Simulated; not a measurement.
# GeCl2 (model cell, started as rutile), mode at q = (0, 0, -0.5) of 104.7i cm⁻¹, pattern of space group no. 63: energy from the parent against largest atomic shift, fitted and tested on a withheld row

System: GeCl2 (model cell, started as rutile), mode at q = (0, 0, -0.5) of 104.7i cm⁻¹, pattern of space group no. 63, 4 Ge and 8 Cl in the cell. Cell as run: a = 6.321, b = 6.321, c = 7.890 Å, angles 90.0, 90.0, 90.0°, 12 atoms. From the study “GeCl2 (model cell, started as rutile): following an unstable mode”.

Method: DFT r2SCAN, scalar-relativistic, plane waves, PAW. Settings shared by all rows: cutoff 500 eV. Each path keeps the symmetry of its pattern, so a lower phase may lie along a pattern not tried. The starting cell was built on a prototype and not taken from a measurement, so the phase need not exist.

Computed values, one withheld:

```csv
largest atomic shift (Å),energy from the parent (meV/atom)
0,0.00
0.04,-0.66
0.08,-2.47
0.14,-6.25
0.22,?
0.32,7.71
```

**Question.** What energy from the parent should the row at largest atomic shift = 0.22 Å hold? Fit a suitable law to the other rows.

**Law.** Measured from the parent, where it is zero, the energy is expanded in even powers of the amplitude, as for a mode whose two signs are alike. In symbols, E = c2 u² + c4 u⁴ + c6 u⁶, with energy from the parent in meV/atom.

**Fit.** Least squares on 4 rows gives c2 = -419.109, c4 = 5181.81 and c6 = -3453.74.

```csv
largest atomic shift (Å),computed,fit,computed − fit
0.04,-0.66,-0.657,-0.003
0.08,-2.47,-2.471,0.001
0.14,-6.25,-6.250,0.000
0.32,7.71,7.710,0.000
```

The quadratic term is negative, so the parent is unstable along this mode; the fit's minimum lies at u = 0.205 Å, 8.72 meV/atom down.

**Prediction.** At largest atomic shift = 0.22 Å the law predicts -8.538 meV/atom. The computed value is -8.58 meV/atom, 0.042 below the prediction (0.5 % of it). The row lies between fitted rows, so this is an interpolation.

Wall times in the study that this comes from, which may hold more runs than are used here (GeCl2, cutoff 500 eV), all on 8 threads of Arm Neoverse N1, shared host:

| run | level | atoms | k-mesh | q-mesh | runs | wall time |
| --- | --- | --- | --- | --- | --- | --- |
| SCF | r2SCAN | 6 | 4×4×4 | – | 1 | 3.2 s |
| cell relaxation | r2SCAN | 6 | 4×4×6 | – | 1 | 19 s |
| SCF | r2SCAN, spin-orbit | 6 | 4×4×6 | – | 1 | 23 s |
| cell relaxation | r2SCAN | 6 | 4×4×8 | – | 1 | 14 s |
| DFPT phonons | r2SCAN | 6 | 4×4×8 | – | 1 | 4.4 min |
| DFPT phonons | r2SCAN | 6 | 4×4×8 | 1×1×2 | 1 | 4.8 min |
| SCF | r2SCAN | 12 | 4×4×4 | – | 7 | 11 to 21 s each |

[Logs are printed without paths, hosts, clocks, repeated set-up lines and the standing remarks that a program may print on its own settings, such as how far it seeks lower states.]

[Hosts, paths, dates, database ids (printed as entryN), source tags and the programs' standing remarks are cut or masked in the printed files.]
